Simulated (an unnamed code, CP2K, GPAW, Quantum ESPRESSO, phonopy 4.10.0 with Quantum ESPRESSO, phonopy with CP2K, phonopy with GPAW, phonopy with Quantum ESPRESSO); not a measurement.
# Te2As (Fm-3m): zone-centre modes from displaced atoms

Aim: the zone-centre modes of Te2As (Fm-3m) from the forces on displaced atoms, in more than one program.

Calculated with Quantum ESPRESSO 7.5; DFT PBE, scalar-relativistic, plane waves, JTH PAW pseudopotentials (first level).

The structure was built from a prototype and need not be the compound's stable phase.

## 1. The structure

The structure is cubic, space group Fm-3m (No. 225). The conventional cell has a = 6.464 Å, b = 6.464 Å, c = 6.464 Å, α = 90.00°, β = 90.00°, γ = 90.00°. As has 8 Te at 2.80 Å nearest. Nearest to Te lie 4 As at 2.80 Å. Farther neighbours and most contacts between anions are not listed.

## 2. A first look

A cheap run with smearing and empty bands tells whether the crystal has a gap, which sets the smearing width and the k meshes later on.

This step: DFT PBE, scalar-relativistic, plane waves, PAW; PAW set soft_1 (unnamed code).

input.yaml reads:

```yaml
crystal:
  lattice:
    - [0.0, 3.23219, 3.23219]
    - [3.23219, 0.0, 3.23219]
    - [3.23219, 3.23219, 0.0]
  atoms:
    - { symbol: As, position: [0.0, 0.0, 0.0] }
    - { symbol: Te, position: [0.75, 0.75, 0.75] }
    - { symbol: Te, position: [0.25, 0.25, 0.25] }
kpoints:
  mp_grid: { grid: [6, 6, 6] }
hamiltonian:
  xc: pbe
  pseudopotentials: { kind: paw, paw: { folder: soft_1 } }
scf:
  occupations: { method: gaussian, width: 0.1 }
output:
  forces: true
  stress: true
  eigenvalues: true
```

The run is started by

```console
dft run input.yaml --threads 4 --pin off --max-ram 9216MiB --backend cpu --events-out ev --progress --plain --runs-dir out
```

Numbers of over 12 decimals in the logs are rounded to 6 here.

The log of the run:

```text
Engine: dft, aarch64-unknown-linux-gnu
Pseudopotentials: kind: paw
Pseudopotential: As, paw, valence charge 15, recommended cutoff 420 eV (normal), soft_1/As.paw
Pseudopotential: Te, paw, valence charge 16, recommended cutoff 420 eV (normal), soft_1/Te.paw
Functional definition: PBE
  parameter kappa = 0.804
  parameter beta = 0.066725
  exchange = pbe_x(kappa = kappa, mu = beta*pi^2/3)
  correlation = pbe_c(beta = beta)
Crystal: 3 atoms, lattice volume = 67.534 Å³
Basis set: ecut = 420 eV, 1363 PW (Γ), exchange–correlation on 64×64×64 points (8 copies of the dense FFT grid, shifted against one another)
Bands: 29, of which v1, the nominal top of the filled ones, is band 24 counted from 1 (23 counted from 0)
Symmetry: 48 space group operations
Space group: Fm-3m (ITA 225), of the structure as read, at distance tolerance 4.1e-5 Å
k-points: 16 of 216
[...]
E_closure    = -0.000000  (closes the sum)
  Σ components = -18813.914759   (vs F -18813.914759, Δ=0.00e0)
--- Forces (eV/Å), atoms counted from 1 ---
  atom   1  As     0.00000000    -0.00000000    -0.00000000
  atom   2  Te     0.00000000    -0.00000000     0.00000000
  atom   3  Te     0.00000000     0.00000000    -0.00000000
  max |Σ_I F_I| component: 1.11e-16 eV/Å
--- Stress (GPa, compression-positive) ---
       24.901581      -0.000000      -0.000000
       -0.000000      24.901581       0.000000
        0.000000       0.000000      24.901581
  P = ⅓ Tr σ = 24.9016 GPa (249.016 kbar)
--- Band table (eV; the first three rows and the last of 16) ---
  k-point 0: bands = [... 20 lower, 9.4367, 9.9232, 9.9232, 9.9232, 14.8561, 14.8561, 14.8561, 17.5469, ... 1 higher]
  k-point 1: bands = [... 20 lower, 9.1723, 10.4662, 10.4662, 12.1553, 14.5333, 14.5333, 14.7360, 18.9086, ... 1 higher]
  k-point 2: bands = [... 20 lower, 10.0544, 10.5998, 10.5998, 13.5608, 15.1103, 15.1103, 16.2940, 19.8040, ... 1 higher]
  k-point 15: bands = [... 20 lower, 10.6471, 11.3870, 14.5194, 14.9900, 15.9257, 16.2933, 16.5150, 19.9671, ... 1 higher]
[key lines of the parts left out:]
SCF converged after 7 iterations
Free energy (F): -18813.914759 eV
Fermi energy:    13.974718 eV
```

The job ended after 0.71 s (4 threads of Arm Neoverse V1, shared host; peak memory 0.34 GiB).

Numbers from this step:

```
pressure          : 24.90 GPa
volume per atom   : 22.51 Å³
gap on the k-mesh : 0 eV
```

No gap opens on this mesh, so smearing is kept; the start stands at 25 GPa.

## 3. Relaxing the cell, Quantum ESPRESSO PBE

A level has its own equilibrium cell, which is sought here; levels that aren't relaxed below take the first one's cell. Plane waves with JTH PAW potentials: the basis doesn't move with the atoms and converges with the cutoff.

This step: DFT PBE, scalar-relativistic, plane waves, JTH PAW pseudopotentials (Quantum ESPRESSO 7.5).

relax.py reads:

```python
import os
import numpy as np
from ase.io import read, write
from ase.calculators.espresso import Espresso, EspressoProfile
from ase.constraints import FixSymmetry
from ase.optimize import BFGS
from ase.filters import FrechetCellFilter

def calculator(label):
    return Espresso(profile=EspressoProfile(command='mpirun -n 4 pw.x -nk 4', pseudo_dir=os.path.abspath('pseudo')), directory=label,
                    pseudopotentials={'As': 'As.upf', 'Te': 'Te.upf'}, kpts=(12, 12, 12),
                    input_data=dict(ecutwfc=54.0, ecutrho=270.0, occupations='smearing', smearing='fd', degauss=0.00735, conv_thr=1e-10,
                                    mixing_beta=0.7, electron_maxstep=200, tprnfor=True, tstress=True))

atoms = read('POSCAR')
atoms.set_constraint(FixSymmetry(atoms, symprec=1e-3))
atoms.calc = calculator('relax')
opt = BFGS(FrechetCellFilter(atoms), trajectory='relax.traj')
if not opt.run(fmax=0.002, steps=80):
    raise RuntimeError('relaxation not converged')
print('cell', atoms.cell.cellpar().round(4), 'volume per atom', round(atoms.get_volume() / len(atoms), 4))
```

POSCAR reads:

```
As Te
 1.0000000000000000
     0.0000000000000000    3.2321900000000001    3.2321900000000001
     3.2321900000000001    0.0000000000000000    3.2321900000000001
     3.2321900000000001    3.2321900000000001    0.0000000000000000
 As  Te 
   1   2
Direct
  0.0000000000000000  0.0000000000000000 -0.0000000000000000
  0.7500000000000001  0.7500000000000001  0.7499999999999999
  0.2500000000000000  0.2500000000000000  0.2500000000000000
```

The run is started by

```console
python relax.py
```

The log of the run:

```text
[clock times left out]
Step          Energy          fmax
BFGS:    0   -14718.857699        3.615563
BFGS:    1   -14719.353596        2.791077
BFGS:    2   -14720.195928        0.554492
BFGS:    3   -14720.239220        0.119574
BFGS:    4   -14720.241455        0.006493
BFGS:    5   -14720.241454        0.000164
cell [ 5.0223  5.0223  5.0223 60.     60.     60.    ] volume per atom 29.8584
```

The steps of the relaxation:

```
step  energy less that of the first step (eV)  volume (Å³)
   1                                   0.0000        67.53
   2                                  -0.4959        71.11
   3                                  -1.3382        84.70
   4                                  -1.3815        88.45
   5                                  -1.3838        89.51
   6                                  -1.3838        89.58
```

```
conventional cell, symmetrised  before  after   change
                         a (Å)   6.464  7.103   +9.9 %
                         b (Å)   6.464  7.103   +9.9 %
                         c (Å)   6.464  7.103   +9.9 %
              volume (Å³/atom)   22.51  29.86  +32.6 %
```

The relaxed structure:

```
CELL_PARAMETERS angstrom
0.00000 3.55129 3.55129
3.55129 0.00000 3.55129
3.55129 3.55129 0.00000
ATOMIC_POSITIONS crystal
As 0.00000 0.00000 0.00000
Te 0.75000 0.75000 0.75000
Te 0.25000 0.25000 0.25000
```

Numbers from this step:

| Item | Value |
| --- | --- |
| volume per atom | 29.86 Å³ |

The cutoff is raised for this step, since the stress converges more slowly than the forces and a low one would shrink the cell.

## 4. Displaced cells, Quantum ESPRESSO PBE (own cell)

At the zone centre all cells move alike, so single atoms of the unit cell are moved, by 0.03 Å along the few directions that symmetry leaves unlike.

forces.py reads:

```python
import os
import numpy as np
from ase.io import read, write
from ase.calculators.espresso import Espresso, EspressoProfile
from glob import glob

def calculator(label):
    return Espresso(profile=EspressoProfile(command='mpirun -n 4 pw.x -nk 4', pseudo_dir=os.path.abspath('pseudo')), directory=label,
                    pseudopotentials={'As': 'As.upf', 'Te': 'Te.upf'}, kpts=(12, 12, 12),
                    input_data=dict(ecutwfc=40.0, ecutrho=200.0, occupations='smearing', smearing='fd', degauss=0.00735, conv_thr=1e-10,
                                    mixing_beta=0.7, electron_maxstep=200, tprnfor=True, tstress=False))

forces = []
for name in sorted(glob('POSCAR-*')):
    atoms = read(name, format='vasp')
    atoms.calc = calculator(name.replace('POSCAR', 'disp'))
    forces.append(atoms.get_forces())
    print(name, 'energy', round(atoms.get_potential_energy(), 6), 'eV  largest force', round(float(abs(forces[-1]).max()), 5), 'eV/A', flush=True)
np.save('forces.npy', np.array(forces))
```

POSCAR reads:

```
As Te
 1.0000000000000000
     0.0000000000000000    3.5512892999999996    3.5512892999999992
     3.5512893000000001    0.0000000000000000    3.5512892999999996
     3.5512893000000001    3.5512892999999996    0.0000000000000000
 As  Te 
   1   2
Direct
  0.0000000000000000  0.0000000000000000 -0.0000000000000000
  0.7500000000000000  0.7500000000000000  0.7500000000000000
  0.2500000000000000  0.2500000000000000  0.2500000000000000
```

displace.py reads:

```python
import phonopy
from phonopy.interface.calculator import read_crystal_structure, write_supercells_with_displacements

cell, info = read_crystal_structure('POSCAR', interface_mode='vasp')
ph = phonopy.Phonopy(cell, supercell_matrix=[1, 1, 1], primitive_matrix='P')
ph.generate_displacements(distance=0.03)
write_supercells_with_displacements('vasp', ph.supercell, ph.supercells_with_displacements)
ph.save('phonopy_disp.yaml')
print(len(ph.supercells_with_displacements), 'displaced supercells of', len(ph.supercell), 'atoms')
```

The run is started by

```console
python displace.py
python forces.py
```

The log of the run:

```text
POSCAR-001 energy -14720.241946 eV  largest force 0.0008 eV/A
POSCAR-002 energy -14720.24112 eV  largest force 0.03804 eV/A
```

The largest force components lie between 8.0e-4 and 0.038 eV/Å; forces this small want a tight SCF. The forces are taken at 40 Ry, well under the cutoff of the relaxation, so they carry a larger basis error.

## 5. Force constants by phonopy, Quantum ESPRESSO PBE (own cell)

Forces over shifts give the constants, symmetry fills in the rest, and the drift of the forces is removed so that the acoustic modes vanish at Γ.

phonons.py reads:

```python
import numpy as np
import phonopy

ph = phonopy.load('phonopy_disp.yaml', produce_fc=False, is_nac=False)
f = np.load('forces.npy')
ph.forces = f - f.mean(axis=1, keepdims=True)
ph.produce_force_constants()
ph.symmetrize_force_constants()
ph.run_qpoints([[0, 0, 0]])
print('THz', np.round(ph.qpoints.frequencies[0], 3))
ph.set_irreps([0, 0, 0], degeneracy_tolerance=0.05)
ph.show_irreps()
```

The run is started by

```console
python phonons.py
```

The log of the run:

```text
THz [-0.35  -0.35  -0.35   0.     0.     0.     2.619  2.619  2.619]

-------------------------------
  Irreducible representations
-------------------------------
q-point: [0. 0. 0.]
Point group: m-3m
Point group at q-point: m-3m

Original rotation matrices:

     1         2         3         4         5         6
 --------  --------  --------  --------  --------  --------
  1  0  0  -1  0  0   1  1  1  -1 -1 -1   0  1  0   0 -1  0
  0  1  0   0 -1  0   0  0 -1   0  0  1   1  0  0  -1  0  0
  0  0  1   0  0 -1  -1  0  0   1  0  0  -1 -1 -1   1  1  1

     7         8         9        10        11        12
 --------  --------  --------  --------  --------  --------
  0  0 -1   0  0  1  -1 -1 -1   1  1  1   0 -1  0   0  1  0
  1  1  1  -1 -1 -1   0  0  1   0  0 -1  -1  0  0   1  0  0
  0 -1  0   0  1  0   0  1  0   0 -1  0   0  0 -1   0  0  1

    13        14        15        16        17        18
 --------  --------  --------  --------  --------  --------
  0  0  1   0  0 -1  -1  0  0   1  0  0   0  0  1   0  0 -1
 -1 -1 -1   1  1  1   0 -1  0   0  1  0   1  0  0  -1  0  0
  1  0  0  -1  0  0   1  1  1  -1 -1 -1   0  1  0   0 -1  0

    19        20        21        22        23        24
 --------  --------  --------  --------  --------  --------
 -1  0  0   1  0  0  -1 -1 -1   1  1  1   0 -1  0   0  1  0
  1  1  1  -1 -1 -1   0  1  0   0 -1  0   0  0 -1   0  0  1
  0  0 -1   0  0  1   1  0  0  -1  0  0   1  1  1  -1 -1 -1

    25        26        27        28        29        30
 --------  --------  --------  --------  --------  --------
  0  1  0   0 -1  0   0  0 -1   0  0  1   1  0  0  -1  0  0
 -1 -1 -1   1  1  1   0 -1  0   0  1  0   0  0  1   0  0 -1
  0  0  1   0  0 -1  -1  0  0   1  0  0  -1 -1 -1   1  1  1

    31        32        33        34        35        36
 --------  --------  --------  --------  --------  --------
  1  1  1  -1 -1 -1   0  1  0   0 -1  0   0  0 -1   0  0  1
[...]
37        38        39        40        41        42
 --------  --------  --------  --------  --------  --------
[...]
43        44        45        46        47        48
 --------  --------  --------  --------  --------  --------
[...]
Transformation matrix:

 0.000  0.500  0.500
 0.500  0.000  0.500
 0.500  0.500  0.000

Rotation matrices after transformation matrix:

     E         i        C4        S4       C4^2       sgh
 --------  --------  --------  --------  --------  --------
[...]
C4        S4       C4^2       sgh       C2        sgd
 --------  --------  --------  --------  --------  --------
[...]
C4^2       sgh       C2        sgd       C3        S6
 --------  --------  --------  --------  --------  --------
[...]
C2        sgd       C3        S6        C4        S4
 --------  --------  --------  --------  --------  --------
[...]
C3        S6        C2        sgd       C3        S6
 --------  --------  --------  --------  --------  --------
[...]
C4        S4        C3        S6        C4        S4
 --------  --------  --------  --------  --------  --------
[...]
0  1  0   0 -1  0   0  0  1   0  0 -1   0  0  1   0  0 -1
  1  0  0  -1  0  0   1  0  0  -1  0  0   0 -1  0   0  1  0

    C3        S6        C2        sgd       C3        S6
 --------  --------  --------  --------  --------  --------
  0 -1  0   0  1  0  -1  0  0   1  0  0   0 -1  0   0  1  0
  0  0  1   0  0 -1   0  0  1   0  0 -1   0  0 -1   0  0  1
 -1  0  0   1  0  0   0  1  0   0 -1  0   1  0  0  -1  0  0

    C2        sgd       C3        S6        C4        S4
 --------  --------  --------  --------  --------  --------
 -1  0  0   1  0  0   0  1  0   0 -1  0   1  0  0  -1  0  0
  0  0 -1   0  0  1   0  0 -1   0  0  1   0  0 -1   0  0  1
  0 -1  0   0  1  0  -1  0  0   1  0  0   0  1  0   0 -1  0

Character table:

  1 (  -0.350): T1u
    ( 3,   0.0) ( 3, 180.0) ( 1,   0.0) ( 1, 180.0) ( 1, 180.0) ( 1,   0.0)
    ( 1,   0.0) ( 1, 180.0) ( 1, 180.0) ( 1,   0.0) ( 1, 180.0) ( 1,   0.0)
    ( 1, 180.0) ( 1,   0.0) ( 1, 180.0) ( 1,   0.0) ( 0,   0.0) ( 0,   0.0)
    ( 1, 180.0) ( 1,   0.0) ( 0,   0.0) ( 0,   0.0) ( 1,   0.0) ( 1, 180.0)
    ( 0,   0.0) ( 0,   0.0) ( 1, 180.0) ( 1,   0.0) ( 0,   0.0) ( 0,   0.0)
    ( 1,   0.0) ( 1, 180.0) ( 0,   0.0) ( 0,   0.0) ( 1,   0.0) ( 1, 180.0)
    ( 0,   0.0) ( 0,   0.0) ( 1, 180.0) ( 1,   0.0) ( 0,   0.0) ( 0,   0.0)
    ( 1, 180.0) ( 1,   0.0) ( 0,   0.0) ( 0,   0.0) ( 1,   0.0) ( 1, 180.0)

  4 (  -0.000): T1u
    ( 3,   0.0) ( 3, 180.0) ( 1,   0.0) ( 1, 180.0) ( 1, 180.0) ( 1,   0.0)
    ( 1,   0.0) ( 1, 180.0) ( 1, 180.0) ( 1,   0.0) ( 1, 180.0) ( 1,   0.0)
    ( 1, 180.0) ( 1,   0.0) ( 1, 180.0) ( 1,   0.0) ( 0,   0.0) ( 0,   0.0)
    ( 1, 180.0) ( 1,   0.0) ( 0,   0.0) ( 0,   0.0) ( 1,   0.0) ( 1, 180.0)
    ( 0,   0.0) ( 0,   0.0) ( 1, 180.0) ( 1,   0.0) ( 0,   0.0) ( 0,   0.0)
    ( 1,   0.0) ( 1, 180.0) ( 0,   0.0) ( 0,   0.0) ( 1,   0.0) ( 1, 180.0)
    ( 0,   0.0) ( 0,   0.0) ( 1, 180.0) ( 1,   0.0) ( 0,   0.0) ( 0,   0.0)
    ( 1, 180.0) ( 1,   0.0) ( 0,   0.0) ( 0,   0.0) ( 1,   0.0) ( 1, 180.0)

  7 (   2.619): T2g
    ( 3,   0.0) ( 3,   0.0) ( 1, 180.0) ( 1, 180.0) ( 1, 180.0) ( 1, 180.0)
    ( 1, 180.0) ( 1, 180.0) ( 1, 180.0) ( 1, 180.0) ( 1,   0.0) ( 1,   0.0)
    ( 1, 180.0) ( 1, 180.0) ( 1,   0.0) ( 1,   0.0) ( 0,   0.0) ( 0,   0.0)
    ( 1,   0.0) ( 1,   0.0) ( 0,   0.0) ( 0,   0.0) ( 1, 180.0) ( 1, 180.0)
    ( 0,   0.0) ( 0,   0.0) ( 1,   0.0) ( 1,   0.0) ( 0,   0.0) ( 0,   0.0)
    ( 1, 180.0) ( 1, 180.0) ( 0,   0.0) ( 0,   0.0) ( 1, 180.0) ( 1, 180.0)
    ( 0,   0.0) ( 0,   0.0) ( 1,   0.0) ( 1,   0.0) ( 0,   0.0) ( 0,   0.0)
    ( 1,   0.0) ( 1,   0.0) ( 0,   0.0) ( 0,   0.0) ( 1, 180.0) ( 1, 180.0)
```

Numbers from this step:

```
highest optical zone-centre mode (no LO-TO term) : 87.36 cm⁻¹
lowest optical zone-centre mode                  : -11.67 cm⁻¹
```

No LO-TO term; unit eigenvectors of the mass-weighted matrix. The modes at Γ (shares of kinetic energy by element, %) (negative means imaginary):

```
mode  frequency (cm⁻¹)  symmetry  As %  Te %
   1             -11.7       T1u    77    23
   2             -11.7       T1u    77    23
   3             -11.7       T1u    77    23
   4               0.0       T1u    23    77
   5               0.0       T1u    23    77
   6               0.0       T1u    23    77
   7              87.4       T2g     0   100
   8              87.4       T2g     0   100
   9              87.4       T2g     0   100
```

Displacements in mode 8 (87.4 cm⁻¹), the largest set to 1:
```
As1  0.00  0.00  0.00
Te2  0.00  1.00  0.69
Te3  0.00 -1.00 -0.69
```

The lowest optical mode at Γ is imaginary, 12i cm⁻¹.

## 6. Forces on displaced atoms, GPAW PBE

Plane waves don't move with the atoms and converge with the cutoff; the PAW setups add fixed atomic parts.

This step: DFT PBE, scalar-relativistic, plane waves, GPAW PAW setups (GPAW 26.7.0).

forces.py reads:

```python
import os
import numpy as np
from ase.io import read, write
from gpaw import GPAW, PW, FermiDirac
from glob import glob
from ase.parallel import parprint, world

def calculator(label):
    return GPAW(mode=PW(600), xc='PBE', kpts={'size': (10, 10, 10), 'gamma': True}, occupations=FermiDirac(0.1),
                convergence={'forces': 1e-4, 'density': 1e-7}, maxiter=200, txt=label + '.txt')

forces = []
for name in sorted(glob('POSCAR-*')):
    atoms = read(name, format='vasp')
    atoms.calc = calculator(name.replace('POSCAR', 'disp'))
    forces.append(atoms.get_forces())
    parprint(name, 'energy', round(atoms.get_potential_energy(), 6), 'eV  largest force', round(float(abs(forces[-1]).max()), 5), 'eV/A', flush=True)
if world.rank == 0:
    np.save('forces.npy', np.array(forces))
```

POSCAR is that of step 4.

displace.py is that of step 4.

The run is started by

```console
python displace.py
mpirun -n 4 gpaw python forces.py
```

The log of the run:

```text
POSCAR-001 energy -10.035036 eV  largest force 0.00492 eV/A
POSCAR-002 energy -10.034268 eV  largest force 0.03409 eV/A
```

Numbers from this step:

```yaml
net_force_left_over_by_displaced_cell: 0, 0 eV/Å
```

The largest force components lie between 0.0049 and 0.034 eV/Å; forces this small want a tight SCF.

(Part 1 of 2 ends here.)

[Host names and launcher messages were left out of these logs when they were recorded.]

[Logs are printed without paths, hosts, clocks, repeated set-up lines and the standing remarks that a program may print on its own settings, such as how far it seeks lower states.]

[Hosts, paths, dates, database ids (printed as entryN), source tags and the programs' standing remarks are cut or masked in the printed files.]
